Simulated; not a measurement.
# SrHfO3 (model cell, started as cubic perovskite with Hf in the octahedra): following an unstable mode, part 3 of 3

Wanted: the energy along a soft mode of SrHfO3 (model cell, started as cubic perovskite with Hf in the octahedra) and the structure at the end.

DFT PBEsol, scalar-relativistic, plane waves, PAW; PAW set soft_1.

So far, highest frequency on the path or at a solved wavevector (cm⁻¹): step 2 (phonons on a q mesh) 866. Also lowest frequency on the path (cm⁻¹): step 2 -176.

The structure was built from a prototype and need not be the compound's stable phase.

## (6) Relaxation from the frozen mode

Starting from the lowest point found, all atoms and the cell are let go, so that strain and other modes of the same symmetry can join in.

input.yaml

```yaml
crystal:
  lattice:
    - [0.0, -4.1062890954, -4.1062890954]
    - [0.0, -4.1062890954, 4.1062890954]
    - [-8.2125781908, -4.1062890954, 0.0]
  atoms:
    - { symbol: Sr, position: [0.75, 0.75, 0.5] }
    - { symbol: Sr, position: [0.25, 0.25, 0.5] }
    - { symbol: Sr, position: [0.5, 0.5, 0.0] }
    - { symbol: Sr, position: [0.0, 0.0, 0.0] }
    - { symbol: Hf, position: [0.375, 0.875, 0.25] }
    - { symbol: Hf, position: [0.875, 0.375, 0.25] }
    - { symbol: Hf, position: [0.125, 0.625, 0.75] }
    - { symbol: Hf, position: [0.625, 0.125, 0.75] }
    - { symbol: O, position: [0.5702060011, 0.5702060011, 0.25] }
    - { symbol: O, position: [0.1797939989, 0.1797939989, 0.25] }
    - { symbol: O, position: [0.4297939989, 0.4297939989, 0.75] }
    - { symbol: O, position: [0.8202060011, 0.8202060011, 0.75] }
    - { symbol: O, position: [0.6797939989, 0.0702060011, 0.25] }
    - { symbol: O, position: [0.0702060011, 0.6797939989, 0.25] }
    - { symbol: O, position: [0.3202060011, 0.9297939989, 0.75] }
    - { symbol: O, position: [0.9297939989, 0.3202060011, 0.75] }
    - { symbol: O, position: [0.25, 0.75, 0.5] }
    - { symbol: O, position: [0.75, 0.25, 0.5] }
    - { symbol: O, position: [0.0, 0.5, 0.0] }
    - { symbol: O, position: [0.5, 0.0, 0.0] }
kpoints:
  mp_grid: { grid: [4, 4, 4] }
hamiltonian:
  xc: pbesol
  pseudopotentials: { kind: paw, paw: { folder: soft_1 }, xc_functional: pbe }
scf:
  occupations: { method: fixed }
output:
  forces: true
  stress: true
  eigenvalues: true
  write_density: true
  write_potential: true
  elf: true
  volumetric_format: npy
relax:
  adjacent_minimum: "off"
  f_tol: 0.002
  max_steps: 120
  cell: { stress_tol: 0.03 }
```

The run is started by

```console
$ dft run input.yaml --threads 4 --pin off --max-ram 16384MiB --backend cpu --events-out ev --progress --plain --runs-dir out
```

Numbers of over 12 decimals in the logs are rounded to 6 here.

The program printed:

```text
[...]
Crystal: 20 atoms, lattice volume = 276.955 Å³
Basis set: ecut = 420 eV, 5419 PW (Γ), exchange–correlation on 80×80×128 points (8 copies of the dense FFT grid, shifted against one another)
Bands: 130, of which v1, the nominal top of the filled ones, is band 108 counted from 1 (107 counted from 0)
Symmetry: 16 space group operations
[...]
k-points: 13 of 64
[...]
SCF iter   1: F=—  HF=-83136.528693 eV  |F-HF|=—  |Δ(HF+E_count)|=         —  Δρ=9.24e-2  dr2=1.89e1  ethr=3.10e-3  ⟨swp⟩=5.1  Hψ=5675  notcnv=0  defer=235
[...]
SCF iter  11: F=-83131.669647 eV  HF=-83131.669647 eV  |F-HF|=4.51e-9  |Δ(HF+E_count)|=   6.54e-8  Δρ=2.49e-6  dr2=1.72e-8  ethr=4.63e-11  ⟨swp⟩=23.8  Hψ=17482  notcnv=0
SCF 1 converged in 11 iterations: F = -83131.669647 eV  dr2 = 1.72e-8
[...]
relax step   1: F+E_penalty+E_count = -83131.66964707 eV  Δ(F+E_penalty+E_count) = +0.000e0 eV  max|allowed force component| = 1.076e-1 eV/Å  Δτ_max = 0.0000 Å  P = -3.321 GPa  Ω = 276.955 Å³  (11 SCF iters, dr2 threshold 1.00e-7 eV, accepted)
Crystal: 20 atoms, lattice volume = 267.894 Å³
Basis set: ecut = 420 eV, 5235 PW (Γ), exchange–correlation on 80×80×128 points (8 copies of the dense FFT grid, shifted against one another)
[...]
iter 1 solved again at ethr=1.82e-5 eV; its pass at ethr=3.10e-3 eV (dr2=3.94e-2 eV) is discarded
[...]
SCF iter   7: F=-83131.808722 eV  HF=-83131.808722 eV  |F-HF|=4.84e-8  |Δ(HF+E_count)|=   2.89e-7  Δρ=1.62e-5  dr2=6.01e-7  ethr=6.68e-10  ⟨swp⟩=12.5  Hψ=16927  notcnv=0
SCF 2 converged in 7 iterations: F = -83131.808722 eV  dr2 = 6.01e-7
[...]
relax step   2: F+E_penalty+E_count = -83131.80872160 eV  Δ(F+E_penalty+E_count) = -1.391e-1 eV  max|allowed force component| = 4.515e-2 eV/Å  Δτ_max = 0.0187 Å  P = +1.870 GPa  Ω = 267.894 Å³  energy of the carried Pulay correction = +2.164e-2 eV  (7 SCF iters, dr2 threshold 2.00e-6 eV, accepted)
Crystal: 20 atoms, lattice volume = 270.595 Å³
Basis set: ecut = 420 eV, 5315 PW (Γ), exchange–correlation on 80×80×128 points (8 copies of the dense FFT grid, shifted against one another)
[...]
SCF iter   6: F=-83131.820361 eV  HF=-83131.820361 eV  |F-HF|=2.88e-8  |Δ(HF+E_count)|=   2.73e-6  Δρ=9.04e-6  dr2=1.93e-7  ethr=9.26e-10  ⟨swp⟩=20.1  Hψ=21035  notcnv=0
SCF 3 converged in 6 iterations: F = -83131.820361 eV  dr2 = 1.93e-7
relax step   3: F+E_penalty+E_count = -83131.82036076 eV  Δ(F+E_penalty+E_count) = -1.164e-2 eV  max|allowed force component| = 1.281e-2 eV/Å  Δτ_max = 0.0042 Å  P = +0.079 GPa  Ω = 270.595 Å³  energy of the carried Pulay correction = +1.511e-2 eV  (6 SCF iters, dr2 threshold 2.00e-6 eV, accepted)
[...]
relax step   4: F+E_penalty+E_count = -83131.81926424 eV  Δ(F+E_penalty+E_count) = +1.097e-3 eV  max|allowed force component| = 2.900e-2 eV/Å  Δτ_max = 0.0122 Å  P = +0.202 GPa  Ω = 270.677 Å³  energy of the carried Pulay correction = +1.492e-2 eV  (6 SCF iters, dr2 threshold 3.62e-7 eV, rejected (line search))
[...]
relax step   5: F+E_penalty+E_count = -83131.82048276 eV  Δ(F+E_penalty+E_count) = -1.220e-4 eV  max|allowed force component| = 4.081e-3 eV/Å  Δτ_max = 0.0026 Å  P = +0.001 GPa  Ω = 270.745 Å³  energy of the carried Pulay correction = +1.475e-2 eV  (10 SCF iters, accepted)
[...]
relax step   6: F+E_penalty+E_count = -83131.82049692 eV  Δ(F+E_penalty+E_count) = -1.416e-5 eV  max|allowed force component| = 6.312e-4 eV/Å  Δτ_max = 0.0002 Å  P = +0.000 GPa  Ω = 270.740 Å³  energy of the carried Pulay correction = +1.476e-2 eV  (5 SCF iters, dr2 threshold 1.04e-9 eV, accepted)
[...]
relax step   7: F+E_penalty+E_count = -83131.80898161 eV  Δ(F+E_penalty+E_count) = +1.152e-2 eV  max|allowed force component| = 6.863e-4 eV/Å  Δτ_max = 0.0000 Å  P = -0.087 GPa  Ω = 270.740 Å³  stress off target by 1.26e-1 GPa  SCF on the basis re-selected at this cell (its energy is not comparable with the rows above)  (7 SCF iters)
[...]
relax step   8: F+E_penalty+E_count = -83131.80944468 eV  Δ(F+E_penalty+E_count) = -4.631e-4 eV  max|allowed force component| = 1.338e-4 eV/Å  Δτ_max = 0.0010 Å  P = -0.001 GPa  Ω = 270.578 Å³  energy of the carried Pulay correction = +3.827e-4 eV  (5 SCF iters, dr2 threshold 3.96e-8 eV, accepted)
[...]
SCF iter   1: F=—  HF=-83131.809157 eV  |F-HF|=—  |Δ(HF+E_count)|=         —  Δρ=7.88e-6  dr2=7.36e-8  ethr=4.44e-7  ⟨swp⟩=4.0  Hψ=10627  notcnv=0  defer=259
eigensolver tolerance schedule: the retry pair's looser diagonalisation over-reported the residual by 13049.49 of it (diagonalisation noise at an unbounded share of the residual, at the tolerance the schedule requests for it); recorded, not acted on — ethr = c·dr2/N_el stays at c = 1.0e-1
[...]
SCF iter   2: F=—  HF=-83131.809098 eV  |F-HF|=—  |Δ(HF+E_count)|=   5.93e-5  Δρ=3.35e-6  dr2=1.78e-8  ethr=3.41e-11  ⟨swp⟩=4.1  Hψ=4967  notcnv=0  defer=258
[...]
SCF iter   5: F=-83131.809098 eV  HF=-83131.809098 eV  |F-HF|=1.46e-11  |Δ(HF+E_count)|=  1.46e-11  Δρ=1.53e-7  dr2=3.77e-11  ethr=1.00e-12  ⟨swp⟩=20.6  Hψ=14755  notcnv=0
SCF 9 converged in 5 iterations: F = -83131.809098 eV  dr2 = 3.77e-11
relax step   9: F+E_penalty+E_count = -83131.80909770 eV  Δ(F+E_penalty+E_count) = +3.470e-4 eV  max|allowed force component| = 1.381e-4 eV/Å  Δτ_max = 0.0000 Å  P = -0.002 GPa  Ω = 270.578 Å³  stress off target by 3.91e-3 GPa  SCF on the basis re-selected at this cell (its energy is not comparable with the rows above)  (5 SCF iters)
[...]
SCF converged after 5 iterations
Free energy (F): -83131.809098 eV
[...]
Internal energy: -83131.809098 eV  (E = F + TS)
E sigma→0 (E₀):  -83131.809098 eV
Fermi energy:    10.404914 eV
[...]
--- Forces (eV/Å), atoms counted from 1 ---
  atom   1  Sr     0.00000000     0.00000000     0.00000000
  atom   2  Sr    -0.00000000    -0.00000000    -0.00000000
  atom   3  Sr     0.00000000    -0.00000000    -0.00000000
  atom   4  Sr     0.00000000     0.00000000    -0.00000000
  atom   5  Hf     0.00001428    -0.00000000     0.00000000
  atom   6  Hf     0.00001428     0.00000000     0.00000000
  atom   7  Hf    -0.00001428    -0.00000000    -0.00000000
  atom   8  Hf    -0.00001428     0.00000000     0.00000000
  atom   9  O     -0.00005434     0.00013812     0.00000000
  atom  10  O     -0.00005434    -0.00013812    -0.00000000
  atom  11  O      0.00005434    -0.00013812    -0.00000000
  atom  12  O      0.00005434     0.00013812     0.00000000
  atom  13  O     -0.00005434     0.00000000    -0.00013812
  atom  14  O     -0.00005434     0.00000000     0.00013812
  atom  15  O      0.00005434     0.00000000     0.00013812
  atom  16  O      0.00005434     0.00000000    -0.00013812
  atom  17  O      0.00000000     0.00000000     0.00000000
  atom  18  O     -0.00000000    -0.00000000     0.00000000
  atom  19  O      0.00000000     0.00000000     0.00000000
  atom  20  O      0.00000000     0.00000000    -0.00000000
  max |Σ_I F_I| component: 4.36e-18 eV/Å
--- Stress (GPa, compression-positive) ---
        0.000538      -0.000000       0.000000
       -0.000000      -0.003907      -0.000000
        0.000000      -0.000000      -0.003907
  P = ⅓ Tr σ = -0.0024 GPa (-0.024 kbar)
--- Band table (eV; the first three rows and the last of 13) ---
  k-point 0: bands = [... 104 lower, 10.2728, 10.2962, 10.3938, 10.3938, 14.2753, 14.2753, 14.8284, 15.2269, ... 18 higher]
  k-point 1: bands = [... 104 lower, 10.2884, 10.2884, 10.3681, 10.3681, 14.6079, 14.6079, 14.8767, 15.1559, ... 18 higher]
  k-point 2: bands = [... 104 lower, 10.3409, 10.3409, 10.4049, 10.4049, 14.9961, 15.0148, 15.2486, 15.2486, ... 18 higher]
  k-point 12: bands = [... 104 lower, 10.0237, 10.0237, 10.2273, 10.2273, 15.1483, 15.1483, 16.4850, 16.4850, ... 18 higher]
--- Relaxed structure (7 steps of the walk, 6 accepted, 2 SCFs on fresh bases) ---
  F+E_penalty+E_count = -83131.80909770 eV   max|allowed force component| = 1.381e-4 eV/Å   (the final SCF, on the basis selected at the relaxed cell)
  cell:  # Å, volume = 270.5780 Å³
    - [0, -4.042637, -4.042637]
    - [0, -4.042637, 4.042637]
    - [-8.278145, -4.042637, 0]
  atoms:
    - { symbol: Sr, position: [0.75, 0.75, 0.500000] }
    - { symbol: Sr, position: [0.25, 0.25, 0.500000] }
    - { symbol: Sr, position: [0.5, 0.5, 0] }
    - { symbol: Sr, position: [0, 0, 0] }
    - { symbol: Hf, position: [0.374828, 0.874828, 0.250345] }
    - { symbol: Hf, position: [0.874828, 0.374828, 0.250345] }
    - { symbol: Hf, position: [0.125172, 0.625172, 0.749655] }
    - { symbol: Hf, position: [0.625172, 0.125172, 0.749655] }
    - { symbol: O, position: [0.568425, 0.568425, 0.250502] }
    - { symbol: O, position: [0.181074, 0.181074, 0.250502] }
    - { symbol: O, position: [0.431575, 0.431575, 0.749498] }
    - { symbol: O, position: [0.818926, 0.818926, 0.749498] }
    - { symbol: O, position: [0.681074, 0.068425, 0.250502] }
    - { symbol: O, position: [0.068425, 0.681074, 0.250502] }
    - { symbol: O, position: [0.318926, 0.931575, 0.749498] }
    - { symbol: O, position: [0.931575, 0.318926, 0.749498] }
    - { symbol: O, position: [0.250000, 0.750000, 0.500000] }
    - { symbol: O, position: [0.750000, 0.250000, 0.500000] }
    - { symbol: O, position: [0.0, 0.5, 0] }
    - { symbol: O, position: [0.5, 0.0, 0] }
```

Run time: 1.7 min. Hardware: 4 threads of Arm Neoverse V1, shared host; peak memory 1.2 GiB; 6.6 min of CPU time.

The steps of the relaxation:

```
step  energy less that of the first step (eV)  largest force component (eV/Å)  pressure (GPa)  volume (Å³)
   1                                   0.0000                          0.1076           -3.32       276.95
   2                                  -0.1391                          0.0451            1.87       267.89
   3                                  -0.1507                          0.0128            0.08       270.59
   4                                  -0.1496                          0.0290            0.20       270.68
   5                                  -0.1508                          0.0041            0.00       270.75
   6                                  -0.1508                          0.0006            0.00       270.74
  7*                                  -0.1393                          0.0007           -0.09       270.74
   8                                  -0.1398                          0.0001            0.00       270.58
  9*                                  -0.1395                          0.0001            0.00       270.58
```

Relaxation steps marked * repeat the geometry before them on a plane-wave basis chosen anew for their cell, so energy and pressure can jump there. Relaxation step 4 was tried and not accepted.

The run keeps the 16 symmetry operations that it works with, so distortions that break them were not tested.

```
conventional cell, symmetrised  before   after  change
                         a (Å)   5.807   5.717  -1.6 %
                         b (Å)   5.807   5.717  -1.6 %
                         c (Å)  16.425  16.556  +0.8 %
              volume (Å³/atom)   13.85   13.53  -2.3 %
```

The atoms that moved most (Å, as changes of fractional coordinates times the final cell):

```
atom      dx      dy      dz  length
 O12   0.004   0.012   0.000   0.013
 O15   0.004   0.000   0.012   0.013
 O16   0.004   0.000  -0.012   0.013
 O13  -0.004   0.000  -0.012   0.013
 O14  -0.004   0.000   0.012   0.013
 O10  -0.004  -0.012   0.000   0.013
 O11   0.004  -0.012   0.000   0.013
  O9  -0.004   0.012   0.000   0.013
```

Final coordinates:

```cif
data_structure
_symmetry_space_group_name_H-M 'P 1'
_symmetry_Int_Tables_number 1
_cell_length_a 5.7172
_cell_length_b 5.7172
_cell_length_c 9.2125
_cell_angle_alpha 71.923
_cell_angle_beta 71.923
_cell_angle_gamma 90.000
_cell_volume 270.58
loop_
_atom_site_label
_atom_site_type_symbol
_atom_site_fract_x
_atom_site_fract_y
_atom_site_fract_z
_atom_site_occupancy
Sr1 Sr 0.75000 0.75000 0.50000 1
Sr2 Sr 0.25000 0.25000 0.50000 1
Sr3 Sr 0.50000 0.50000 0.00000 1
Sr4 Sr 0.00000 0.00000 0.00000 1
Hf5 Hf 0.37483 0.87483 0.25034 1
Hf6 Hf 0.87483 0.37483 0.25034 1
Hf7 Hf 0.12517 0.62517 0.74966 1
Hf8 Hf 0.62517 0.12517 0.74966 1
O9 O 0.56842 0.56842 0.25050 1
O10 O 0.18107 0.18107 0.25050 1
O11 O 0.43158 0.43158 0.74950 1
O12 O 0.81893 0.81893 0.74950 1
O13 O 0.68107 0.06842 0.25050 1
O14 O 0.06842 0.68107 0.25050 1
O15 O 0.31893 0.93158 0.74950 1
O16 O 0.93158 0.31893 0.74950 1
O17 O 0.25000 0.75000 0.50000 1
O18 O 0.75000 0.25000 0.50000 1
O19 O 0.00000 0.50000 0.00000 1
O20 O 0.50000 0.00000 0.00000 1
```

This step gave:

```
pressure          : -0.002426 GPa
gap on the k-mesh : 3.870 eV
volume per atom   : 13.53 Å³
```

Electrostatic potential energy in the ac plane of the conventional cell at fractional y = 0.000, with atoms of Sr and Hf and O within 0.2 Å of it. With pseudopotentials it is smooth inside the atoms' cores, unlike the true potential.

Ten even steps from '0' (-101 eV) to '9' (15 eV), each cell a mean:
```
6899986213899997
8899999989999988
7779999999999877
7789999999999877
8999999878999998
6799985002799986
6899986214899997
8899999989999988
7779999999999877
7789999999999877
8999999878999998
6799984002799986
6899986213899997
8899999989999988
7779999999999877
7789999999999877
8999999878999998
6799985002799986
6899986214899997
8899999989999988
7779999999999877
7789999999999877
8999999878999998
6799984002799986
```
Columns run along a (5.7 Å; values clipped at the 3rd and 97th percentile), rows up along c (16.6 Å), edges of the conventional cell, whose origin can differ from the input's. Atoms in or near the plane, at fractional coordinates: Sr at (0.50, 0.75), Sr at (0.50, 0.25), Sr at (0.50, 0.00), Sr at (0.50, 0.50), Hf at (0.00, 0.63), Hf at (0.00, 0.13), Hf at (0.00, 0.87), Hf at (0.00, 0.37), O at (0.00, 0.75), O at (0.00, 0.25), O at (0.00, 0.00), O at (0.00, 0.50).

ELF in the ac plane of the conventional cell at fractional y = 0.000, with atoms of Sr and Hf and O within 0.2 Å of it. It is the smooth field of the valence electrons, not physical close to the nuclei.

Ten even steps from '_' (0.05) to '@' (0.83), each cell a mean:
```
%%@@##::__++@@##**@@%%::__++%%%%
==--..______::====--..______::==
@@%%==..::--::____..----..::##@@
@@##--__::::..______::::....**%%
++==::____..==****++::____..--==
##@@%%::__**@@**==%%@@--..**@@%%
%%%%##::__++@@##**@@%%::__++%%%%
==--..______::====--..______::==
@@%%==..::--::____..----..::##@@
@@##--__::::..______::::....**%%
++==::____..==**##++::____..--==
##@@%%--__**@@**==%%@@--..**@@%%
%%@@##::__++@@##**@@%%::__++%%%%
==--..______::====--..______::==
@@%%==..::--::____..----..::##@@
@@##--__::::..______::::....**%%
++==::____..==****++::____..--==
##@@%%::__**@@**==%%@@--__**@@%%
%%%%##::__++@@##**@@%%::__++%%%%
==--..______::====--..______::==
@@%%==..::--::____..----..::##@@
@@##--__::::..______::::....**%%
++==::____..==**##++::____..--==
##@@%%::__**@@**==%%@@--..**@@%%
```
Columns run along a (5.7 Å), rows up along c (16.6 Å), edges of the conventional cell, whose origin can differ from the input's. Atoms in or near the plane, at fractional coordinates: Sr at (0.50, 0.75), Sr at (0.50, 0.25), Sr at (0.50, 0.00), Sr at (0.50, 0.50), Hf at (0.00, 0.63), Hf at (0.00, 0.13), Hf at (0.00, 0.87), Hf at (0.00, 0.37), O at (0.00, 0.75), O at (0.00, 0.25), O at (0.00, 0.00), O at (0.00, 0.50).

Valence density in the ac plane of the conventional cell at fractional y = 0.000, with atoms of Sr and Hf and O within 0.2 Å of it. It is the smooth field of the valence electrons, not physical close to the nuclei.

Ten steps, logarithmic in the rise over the least value, from '_' (0 e/Å³) to '@' (32 e/Å³), each cell a mean:
```
++==..____..--======::____..--++
--::..________......________..--
@@##--..__________________..++@@
@@**::____________________..==%%
--::________..::::::________..::
**==::____::========--____..--++
++==..____..--======::____..--++
--::..________......________..--
@@##--..__________________..++@@
%%**::____________________..==%%
::::________..::::::________..::
**==::____::========--____..--++
++==..____..--======::____..--++
--::..________......________..--
@@##--..__________________..++@@
@@**::____________________..==%%
--::________..::::::________..::
**==::____::========--____..--++
++==..____..--======::____..--++
--::..________......________..--
@@##--..__________________..++@@
%%**::____________________..==%%
::::________..::::::________..::
**==::____::========--____..--++
```
Columns run along a (5.7 Å), rows up along c (16.6 Å), edges of the conventional cell, whose origin can differ from the input's. Atoms in or near the plane, at fractional coordinates: Sr at (0.50, 0.75), Sr at (0.50, 0.25), Sr at (0.50, 0.00), Sr at (0.50, 0.50), Hf at (0.00, 0.63), Hf at (0.00, 0.13), Hf at (0.00, 0.87), Hf at (0.00, 0.37), O at (0.00, 0.75), O at (0.00, 0.25), O at (0.00, 0.00), O at (0.00, 0.50).

The distorted start has space group I4/mcm; the relaxation ends in I4/mcm.

## (7) The phases reached

The phases reached along the modes that were followed are set side by side.

Energies are those of the first relaxation, on the mesh of the frozen mode; space group, volume and gap are those of the last relaxation. Phases, by row:

```
                   mode frozen in  space group  energy from parent (meV/atom)  volume (Å³/atom)  gap on mesh (eV)  lowest zone-centre optical mode (cm⁻¹)  largest shift (Å)
                           parent        Pm-3m                              0             13.85             3.724                                       –                  –
q = (-0.5, -0.5, -0.5), 176i cm⁻¹       I4/mcm                         -38.23             13.51             4.093                                   -79.5              0.464
q = (-0.5, -0.5, -0.5), 176i cm⁻¹         R-3c                         -40.26             13.54             4.068                                   -41.6              0.384
q = (-0.5, -0.5, -0.5), 176i cm⁻¹         Imma                         -42.48             13.52             4.002                                    73.8              0.468
q = (0.25, -0.5, -0.5), 170i cm⁻¹       I4/mcm                         -34.39             13.53              3.87                                       –              0.455
```

## (8) Results

```yaml
unstable_mode_of_the_parent: q = (0.25, -0.5, -0.5), 170i cm⁻¹
depth_at_the_lowest_point_sampled: 27.4 meV/atom
largest_atomic_shift_at_that_point: 0.45 Å
space_group_reached_within_0p01_a: I4/mcm
energy_gained_over_the_parent_first_relaxation_on_the_mesh_of_the_frozen_mode: 34.4 meV/atom
volume_per_atom_phase_reached: 13.5 Å³
gap_on_the_k_mesh_phase_reached: 3.87 eV
```

**Reading.** Along this mode the structure falls into I4/mcm, 34.4 meV/atom below the parent. At the parent's cell the well is 27.42 meV/atom deep on the steps tried, with its lowest point at a shift of 0.45 Å. Relaxing atoms and cell changes the gain by +6.97 meV/atom against the lowest step (energies at zero smearing). The modes of the phase reached were not computed on this path. Of the 4 patterns followed to their end from this parent, this one ends 8.09 meV/atom above the lowest, Imma. Each path keeps the symmetry of its pattern, so a lower phase may lie along a pattern not tried. Spin-orbit coupling is left out, which can matter for the heavy elements here. The PAW files were made for PBE and serve the other functionals too. The starting cell was built on a prototype and not taken from a measurement, so the phase need not exist.

[Logs are printed without paths, hosts, clocks, repeated set-up lines and the standing remarks that a program may print on its own settings, such as how far it seeks lower states.]

[Hosts, paths, dates, database ids (printed as entryN), source tags and the programs' standing remarks are cut or masked in the printed files.]
